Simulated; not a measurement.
# 1T-VBrI bilayer (AA) in a perpendicular field, part 3 of 3

Aim: how the 1T-VBrI bilayer (AA) screens a field along its normal, and what the field does to its bands. A positive field points along +c.

Plane-wave DFT, r2SCAN-D4, built-in PAW.

So far, gap along the path (eV): step 3 (single point, field 0) 1.88; step 4 (field 0.03 V/Å) 1.83; step 5 (field -0.03 V/Å) 1.93; step 6 (field 0.15 V/Å) 1.62; step 7 (field 0.25 V/Å) 1.44.

## Step 8: Single point, field -0.25 V/Å

input.yaml reads:

```yaml
crystal:
  lattice:
    - [3.9599975954, 0.0, 0.0]
    - [-1.9799987977, 3.4294585166, 0.0]
    - [0.0, 0.0, 27.5746764676]
  atoms:
    - { symbol: I, position: [0.6666666667, 0.3333333333, 0.3263864224], spin: -0.03 }
    - { symbol: V, position: [0.0, 0.0, 0.3864682225], spin: 2.61 }
    - { symbol: Br, position: [0.3333333333, 0.6666666667, 0.4372050035], spin: -0.01 }
    - { symbol: I, position: [0.6666666667, 0.3333333333, 0.5626843283], spin: -0.03 }
    - { symbol: V, position: [0.0, 0.0, 0.6226854511], spin: 2.61 }
    - { symbol: Br, position: [0.3333333333, 0.6666666667, 0.6736135776], spin: -0.01 }
magnetization:
  spin_polarized: true
kpoints:
  mp_grid: { grid: [12, 12, 1] }
  band_path:
    path: [[0, 0, 0], [0.5, 0, 0], [0.33333333, 0.33333333, 0], [0, 0, 0]]
    npoints: 16
hamiltonian:
  xc: r2scan
  dispersion: d4
scf:
  occupations: { method: fermi_dirac, width: 0.05 }
  convergence: { dr2_threshold: 1.0e-10 }
efield:
  axis: 3
  dipole_correction: true
  ramp_position: 0.9601
  ramp_width: 0.0729
  amplitude: -0.25
output:
  dos: { projected: true, e_range: [-6, 5] }
  bader: true
  write_potential: true
  write_density: true
  volumetric_format: npy
  elf: true
```

Started as:

```bash
> dft run input.yaml --threads 4 --pin off --max-ram 12288MiB --backend cpu --events-out ev --progress --plain --runs-dir out
```

Numbers of over 12 decimals in the logs are rounded to 6 here.

The program printed:

```text
[...]
Crystal: 6 atoms, lattice volume = 374.482 Å³
Basis set: ecut = 500 eV, 9515 PW (Γ), exchange–correlation on 120×120×864 points (64 copies of the dense FFT grid, shifted against one another)
Bands: 48, of which v1, the nominal top of the filled ones, is band 37 counted from 1 (36 counted from 0)
Symmetry: 6 space group operations
[...]
--- Bader charges: 6 sites ---
  site symbol  charge [e]  shift [e]    m [muB]
     0      I     -0.5700     0.0001     0.0750
     1      V      1.2521     0.0007     2.8218
     2     Br     -0.6837     0.0006     0.1030
     3      I     -0.5679     0.0001     0.0757
     4      V      1.2519     0.0007     2.8227
     5     Br     -0.6825     0.0006     0.1017
  estimated error of the sums over rays = 2.4e-4 e
[key lines of the parts left out:]
SCF converged after 31 iterations
Magnetization: 6.0000 μB (40.0000 up, 34.0000 down)
Free energy (F): -26482.734731 eV
Fermi energy:    1.448445 eV
Dipole field:    D = -0.109328 V/Å  (p = -0.226257 e·Å, saw-weighted, corrected)
```

Elapsed: 3.2 min, on 4 threads of Arm Neoverse V1, shared host; peak memory 2.1 GiB; 13 min of CPU time.

The dipole is -0.226 e·Å, -0.177 e·Å from its value without field, and the gap 2.064 eV.

## Step 9: Response, atoms held

This step: plane-wave DFT, r2SCAN-D4, built-in PAW; response to a field along the normal, atoms held.

The dipoles give the slope, and the difference of two potentials shows where the field is screened.

This step gave:

- equivalent conductor thickness p/(ε₀AE): 9.464 Å
- distance between the outer atoms: 9.575 Å

The dipole of the cell by applied field:

```tsv
applied field (V/Å)	dipole of the cell (e·Å)
-0.250	-0.226
-0.030	-0.0701
0.000	-0.0488
0.030	-0.0275
0.150	0.0578
0.250	0.129
```

The total moment stays at 6 μB for applied field from -0.25 to 0.25 V/Å.

Local field over the applied field, running mean. From the potentials at -0.03 and 0.03 V/Å; running mean over 2.5 Å. The local field over applied field by z:

```tsv
z (Å)	local field over applied field
4.5	0.999
5.0	0.996
5.5	0.987
6.0	0.961
6.5	0.898
7.0	0.779
7.5	0.620
8.0	0.445
8.5	0.281
9.0	0.171
9.5	0.136
10.0	0.139
10.5	0.149
11.0	0.169
11.5	0.197
12.0	0.248
12.5	0.337
13.0	0.436
13.5	0.486
14.0	0.472
14.5	0.392
15.0	0.271
15.5	0.173
16.0	0.138
16.5	0.140
17.0	0.149
17.5	0.169
18.0	0.197
18.5	0.252
19.0	0.362
19.5	0.519
20.0	0.684
20.5	0.829
21.0	0.928
21.5	0.975
22.0	0.992
22.5	0.998
23.0	0.999
```

Electrons, planar mean, per unit field. Induced electron density against z:

```tsv
z (Å)	induced electron density (e/Å³ per V/Å)
4.5	4.7e-6
5.0	1.6e-5
5.5	5.4e-5
6.0	1.7e-4
6.5	5.3e-4
7.0	0.00139
7.5	0.00280
8.0	0.00322
8.5	0.00139
9.0	9.7e-4
9.5	-1.4e-4
10.0	-0.00162
10.5	-3.7e-4
11.0	9.2e-4
11.5	5.2e-4
12.0	-9.3e-4
12.5	-0.00175
13.0	-0.00278
13.5	-9.0e-4
14.0	0.00169
14.5	0.00291
15.0	0.00148
15.5	0.00102
16.0	-1.4e-4
16.5	-0.00158
17.0	-4.3e-4
17.5	8.8e-4
18.0	6.1e-4
18.5	-9.5e-4
19.0	-0.00173
19.5	-0.00333
20.0	-0.00235
20.5	-0.00100
21.0	-3.4e-4
21.5	-1.0e-4
22.0	-2.9e-5
22.5	-8.2e-6
23.0	-2.3e-6
```

By hand: between -0.03 and 0.03 V/Å the dipole changes by 0.04262 e·Å, a slope of 0.7103 e·Å²/V. A perfect conductor of thickness t has p = ε₀AEt, so t = 180.95 × 0.7103 / 13.581 = 9.46 Å (e/ε₀ = 180.95 V·Å, A in Å²).

The induced dipole is that of a conductor 9.46 Å thick.

## Step 10: The same run with other settings

This step: plane-wave DFT, r2SCAN-D4, built-in PAW.

A run with a changed input: it repeats the earlier run at 0.03 V/Å with scf.occupations.method from fermi_dirac to cold and scf.occupations.width from 0.05 to 0.01.

Changes to input.yaml since step 8:

```diff
@@ -23,3 +23,3 @@
 scf:
-  occupations: { method: fermi_dirac, width: 0.05 }
+  occupations: { method: cold, width: 0.01 }
   convergence: { dr2_threshold: 1.0e-10 }
@@ -28,8 +28,6 @@
   dipole_correction: true
-  ramp_position: 0.9601
-  ramp_width: 0.0729
-  amplitude: -0.25
+  ramp_position: 0.97
+  ramp_width: 0.06
+  amplitude: 0.03
 output:
-  dos: { projected: true, e_range: [-6, 5] }
-  bader: true
   write_potential: true
@@ -37,2 +35 @@
   volumetric_format: npy
-  elf: true
```

The program printed:

```text
[...]
Crystal: 6 atoms, lattice volume = 374.482 Å³
Basis set: ecut = 500 eV, 9515 PW (Γ), exchange–correlation on 120×120×864 points (64 copies of the dense FFT grid, shifted against one another)
Bands: 48, of which v1, the nominal top of the filled ones, is band 37 counted from 1 (36 counted from 0)
Symmetry: 6 space group operations
k-points: 19 of 144 (time reversal used)
[...]
Starting moments: Σ|m| = 5.3 μB on 6 of 6 sites
[...]
SCF iter  18: F=—  HF=-26482.699198 eV  |F-HF|=—  |Δ(HF+E_count)|=         —  Δρ=8.88e-6 (↑8.88e-6 ↓8.62e-6)  dr2=2.47e-6  dr2_τ=9.32e-9  dr2_m=9.89e-9  M=6.000 μB ∫|m|=6.330 μB  β_m=1.20  ethr=9.94e-9  p=-0.027 e·Å  D=-1.32e-2 V/Å  ΔV_dip=0.36 eV  dr2_dipole=8.96e-8  V_vac-E_F(+/−)=4.69/3.57 eV  ⟨swp⟩=2.0  Hψ=2552  notcnv=0  defer=150
[...]
iteration 18: the input's own smearing fills from here on; a Gaussian of 0.01 eV has filled iterations ahead of it
SCF iter  19: F=—  HF=-26482.699200 eV  |F-HF|=—  |Δ(HF+E_count)|=   1.94e-6  S|Δr|=    0.00e0  Δρ=6.55e-6 (↑6.47e-6 ↓6.55e-6)  dr2=1.45e-6  dr2_τ=5.95e-9  dr2_m=2.20e-9  M=6.000 μB ∫|m|=6.330 μB  β_m=1.20  ethr=3.33e-9  p=-0.027 e·Å  D=-1.32e-2 V/Å  ΔV_dip=0.36 eV  dr2_dipole=1.85e-8  V_vac-E_F(+/−)=4.69/3.57 eV  ⟨swp⟩=2.0  Hψ=1727  notcnv=0  defer=150  κ⁻¹=1.0e0(r=1)
[...]
SCF iter  28: F=-26482.699204 eV  HF=-26482.699204 eV  |F-HF|=5.09e-11  |Δ(HF+E_count)|=  1.64e-10  S|Δr|=    0.00e0  Δρ=1.45e-8 (↑1.45e-8 ↓1.24e-8)  dr2=7.57e-12  dr2_τ=2.78e-14  dr2_m=1.65e-14  M=6.000 μB ∫|m|=6.330 μB  ethr=1.00e-12  p=-0.027 e·Å  D=-1.33e-2 V/Å  ΔV_dip=0.37 eV  dr2_dipole=3.94e-14  V_vac-E_F(+/−)=4.69/3.57 eV  ⟨swp⟩=3.5  Hψ=4163  notcnv=0
SCF 1 converged in 28 iterations: F = -26482.699204 eV  dr2 = 7.57e-12
[...]
SCF converged after 28 iterations
[...]
Magnetization: 6.0000 μB (40.0000 up, 34.0000 down)
Absolute magnetization: 6.3293 μB (∫|ρ↑−ρ↓|, with the PAW one-centre terms)
[...]
Per-site moments (μB) at R_I (Å): [(-0.027286, 1.164680), (2.612564, 1.105664), (-0.00942209, 1.105664), (-0.027312, 1.164142), (2.614380, 1.106802), (-0.0097787, 1.106802)]
Free energy (F): -26482.699204 eV
[...]
Internal energy: -26482.699204 eV  (E = F + TS)
E sigma→0 (E₀):  -26482.699204 eV
Fermi energy:    1.434170 eV
Step filling:    the computed levels leave a gap of 1.8383 eV = 183.8 smearing widths at the electron count; against every level under it full and every level over it empty, smearing changes F+E_penalty+E_count by +0.00e0 meV and its σ→0 estimate by +0.00e0 meV
Dipole field:    D = -0.013276 V/Å  (p = -0.027474 e·Å, saw-weighted, corrected)
Work function:   not extracted (applied field tilts the vacuum); planar V_es + V_field profile in the machine report
[...]
--- Band table (eV; the first three rows and the last of 38) ---
  k-point 0 ↑: bands = [... 33 lower, -1.0627, -0.3772, -0.3772, -0.1308, 0.0068, 0.0068, 0.2481, 2.7012, ... 7 higher]
  k-point 1 ↑: bands = [... 33 lower, -1.1837, -0.3532, -0.2997, -0.0484, 0.0316, 0.0839, 0.3340, 2.5406, ... 7 higher]
  k-point 2 ↑: bands = [... 33 lower, -1.4411, -0.3884, -0.1649, -0.0113, 0.0784, 0.2184, 0.4597, 2.3541, ... 7 higher]
  k-point 18 ↓: bands = [... 33 lower, -2.2089, 3.5813, 3.6361, 3.7288, 3.9176, 4.0367, 4.0436, 4.0761, ... 7 higher]
```

Run time: 2.9 min. Hardware: 4 threads; peak memory 2.1 GiB; 11 min of CPU time.

Numbers from this step:

- total moment: 6 μB
- site moments: -0.02729, 2.613, -0.009422, -0.02731, 2.614, -0.009779 μB
- gap on the k-mesh: 1.838 eV
- dipole along the normal: -0.02747 e·Å
- gap along the path: 1.829 eV
- gap, the smaller of path and mesh: 1.829 eV

Deep bands are left out, so band numbers here count from the lowest band kept and differ from the log's. The electronic bands at the labelled points (eV, zero at the Fermi level of the run, which the smearing sets inside the gap; # counts the bands kept):

```tsv
point	up #17	up #18	up #19	up #20	down #13	down #14	down #15	down #16
Γ	-1.43	-1.19	1.27	1.27	1.72	1.72	2.09	2.11
halfway	-1.12	-0.93	0.93	1.21	1.48	1.86	2.11	2.32
M	-1.05	-1.02	1.28	1.45	1.17	1.56	2.26	2.54
halfway	-1.08	-0.99	1.03	1.39	1.67	2.03	2.13	2.47
K	-1.09	-0.95	0.97	1.37	2.15	2.20	2.29	2.48
halfway	-1.11	-0.94	0.96	1.12	1.88	2.03	2.07	2.23
Γ	-1.43	-1.19	1.27	1.27	1.72	1.72	2.09	2.11
```

```tsv
quantity	this run	earlier run	difference
dipole along the normal (e·Å)	-0.02747	-0.02747	-4.5e-7
gap along the path (eV)	1.829	1.829	0
gap on the k-mesh (eV)	1.838	1.838	9.4e-7
total moment (μB)	6	6.000	6.3e-12
```

Nothing in the table moves by 0.01 in its unit (for the dipole 0.5 % and 5e-5 e·Å). The run took 28 SCF cycles against 29.

No band crosses the Fermi level on this path.

## Step 11: The same run with other settings

Another changed input: it repeats the earlier run at 0.03 V/Å with scf.eigensolver.kind to davidson and basis.precision to f64.

Changes to input.yaml since step 10:

```diff
@@ -23,4 +23,5 @@
 scf:
-  occupations: { method: cold, width: 0.01 }
+  occupations: { method: fermi_dirac, width: 0.05 }
   convergence: { dr2_threshold: 1.0e-10 }
+  eigensolver: { kind: davidson }
 efield:
@@ -35 +36,3 @@
   volumetric_format: npy
+basis:
+  precision: f64
```

The program printed:

```text
[...]
Crystal: 6 atoms, lattice volume = 374.482 Å³
Basis set: ecut = 500 eV, 9515 PW (Γ), exchange–correlation on 120×120×864 points (64 copies of the dense FFT grid, shifted against one another)
Bands: 48, of which v1, the nominal top of the filled ones, is band 37 counted from 1 (36 counted from 0)
Symmetry: 6 space group operations
k-points: 19 of 144 (time reversal used)
[...]
Starting moments: Σ|m| = 5.3 μB on 6 of 6 sites
[...]
SCF iter   6: F=—  HF=-26482.698351 eV  |F-HF|=—  |Δ(HF+E_count)|=   7.79e-2  Δρ=7.36e-4 (↑7.36e-4 ↓3.52e-4)  dr2=3.02e-3  dr2_τ=6.40e-5  dr2_m=2.85e-4  M=6.000 μB ∫|m|=6.350 μB  β_m=1.00  ethr=3.13e-6  p=-0.025 e·Å  D=-1.22e-2 V/Å  ΔV_dip=0.34 eV  dr2_dipole=6.34e-6  V_vac-E_F(+/−)=4.74/3.65 eV  ⟨swp⟩=3.5  Hψ=9147  notcnv=0  defer=20  κ⁻¹=5.9e-4(r=4)
eigensolver tolerance schedule calibrated: the retry pair's looser diagonalisation under-reported the residual by θ = 0.23 (0.21/decade); ethr = c·dr2/N_el runs at the constant in force after the calibration composes with the one it found (an armed cap, an earlier calibration), c = 2.3e-2
SCF iter   7: F=—  HF=-26482.696126 eV  |F-HF|=—  |Δ(HF+E_count)|=   2.22e-3  Δρ=3.27e-4 (↑3.27e-4 ↓2.51e-4)  dr2=1.13e-3  dr2_τ=1.33e-5  dr2_m=1.02e-4  M=6.000 μB ∫|m|=6.331 μB  β_m=1.00  ethr=9.35e-7  p=-0.026 e·Å  D=-1.23e-2 V/Å  ΔV_dip=0.34 eV  dr2_dipole=1.29e-5  V_vac-E_F(+/−)=4.71/3.61 eV  ⟨swp⟩=4.9  Hψ=5423  notcnv=0  defer=12  κ⁻¹=5.8e-4(r=5)
[...]
SCF iter  32: F=-26482.699204 eV  HF=-26482.699204 eV  |F-HF|=2.55e-11  |Δ(HF+E_count)|=  4.37e-11  Δρ=6.33e-9 (↑6.33e-9 ↓5.33e-9)  dr2=3.16e-12  dr2_τ=3.80e-15  dr2_m=1.06e-14  M=6.000 μB ∫|m|=6.330 μB  ethr=1.30e-12 (applied; sched 1.00e-12)  p=-0.027 e·Å  D=-1.33e-2 V/Å  ΔV_dip=0.37 eV  dr2_dipole=1.47e-12  V_vac-E_F(+/−)=4.69/3.56 eV  ⟨swp⟩=2.0  Hψ=3230  notcnv=0
SCF 1 converged in 32 iterations: F = -26482.699204 eV  dr2 = 3.16e-12
[...]
SCF converged after 32 iterations
[...]
Magnetization: 6.0000 μB (40.0000 up, 34.0000 down)
Absolute magnetization: 6.3293 μB (∫|ρ↑−ρ↓|, with the PAW one-centre terms)
[...]
Per-site moments (μB) at R_I (Å): [(-0.027286, 1.164680), (2.612564, 1.105664), (-0.00942206, 1.105664), (-0.027312, 1.164142), (2.614380, 1.106802), (-0.00977866, 1.106802)]
Free energy (F): -26482.699204 eV
[...]
Internal energy: -26482.699204 eV  (E = F + TS)
E sigma→0 (E₀):  -26482.699204 eV
Fermi energy:    1.438376 eV
Dipole field:    D = -0.013277 V/Å  (p = -0.027477 e·Å, saw-weighted, corrected)
Work function:   not extracted (applied field tilts the vacuum); planar V_es + V_field profile in the machine report
[...]
--- Band table (eV; the first three rows and the last of 38) ---
  k-point 0 ↑: bands = [... 33 lower, -1.0627, -0.3772, -0.3772, -0.1308, 0.0068, 0.0068, 0.2481, 2.7012, ... 7 higher]
  k-point 1 ↑: bands = [... 33 lower, -1.1837, -0.3532, -0.2997, -0.0484, 0.0316, 0.0839, 0.3340, 2.5406, ... 7 higher]
  k-point 2 ↑: bands = [... 33 lower, -1.4411, -0.3884, -0.1649, -0.0113, 0.0784, 0.2184, 0.4597, 2.3541, ... 7 higher]
  k-point 18 ↓: bands = [... 33 lower, -2.2089, 3.5813, 3.6361, 3.7288, 3.9176, 4.0367, 4.0436, 4.0761, ... 7 higher]
```

The job ended after 4.5 min (4 threads; peak memory 2 GiB; 18 min of CPU time).

This step gave:

```yaml
total_moment: 6.000 μB
dipole_along_the_normal: -0.02748 e·Å
```

Deep bands are left out, so band numbers here count from the lowest band kept and differ from the log's. The electronic bands at the labelled points (eV, zero at the Fermi level of the run, which the smearing sets inside the gap; # counts the bands kept):

```tsv
point	up #17	up #18	up #19	up #20	down #13	down #14	down #15	down #16
Γ	-1.43	-1.19	1.26	1.26	1.72	1.72	2.09	2.11
halfway	-1.12	-0.93	0.93	1.21	1.47	1.86	2.10	2.32
M	-1.05	-1.02	1.27	1.45	1.17	1.56	2.26	2.54
halfway	-1.08	-1.00	1.02	1.38	1.66	2.03	2.13	2.46
K	-1.10	-0.96	0.97	1.36	2.14	2.20	2.29	2.48
halfway	-1.12	-0.94	0.96	1.11	1.88	2.03	2.07	2.22
Γ	-1.43	-1.19	1.26	1.26	1.72	1.72	2.09	2.11
```

```tsv
quantity	this run	earlier run	difference
dipole along the normal (e·Å)	-0.02748	-0.02747	-2.9e-6
gap along the path (eV)	1.829	1.829	0
gap on the k-mesh (eV)	1.838	1.838	4.0e-6
total moment (μB)	6.000	6.000	0
```

Nothing in the table moves by 0.01 in its unit (for the dipole 0.5 % and 5e-5 e·Å). The run took 32 SCF cycles against 29.

No band crosses the Fermi level on this path.

## Step 12: What came out

* gap without field: 1.88 eV
* ionisation energy, upper face: 5.41 eV
* electron affinity, upper face: 3.53 eV
* step between the vacuum levels: 0.650 eV
* equivalent conductor thickness, atoms held: 9.46 Å

In words: The induced dipole equals that of a perfect conductor 9.46 Å thick, while the outer atoms lie 9.57 Å apart; an out-of-plane ε follows only once a thickness t is chosen, by 1 − 1/ε = 9.46 Å / t. The two faces differ: the vacuum level above lies 0.65 eV higher than the one below. The gap goes from 1.88 eV to 2.06 eV at -0.25 V/Å. With the field reversed the gap is 1.44 eV at 0.25 V/Å. Semilocal functionals give gaps that are too small, and excitons are not included. The magnetic order is the one reached from the typed start; other orders were not compared. Spin-orbit coupling is left out, which matters for the bands of elements this heavy.

[Logs are printed without paths, hosts, clocks, repeated set-up lines and the standing remarks that a program may print on its own settings, such as how far it seeks lower states.]

[Hosts, paths, dates, database ids (printed as entryN), source tags and the programs' standing remarks are cut or masked in the printed files.]

[Maps of the electrostatic potential energy from the program leave out the sawtooth potential of an applied field or a dipole correction, so their vacuum need not be flat; planar profiles and work functions include it.]
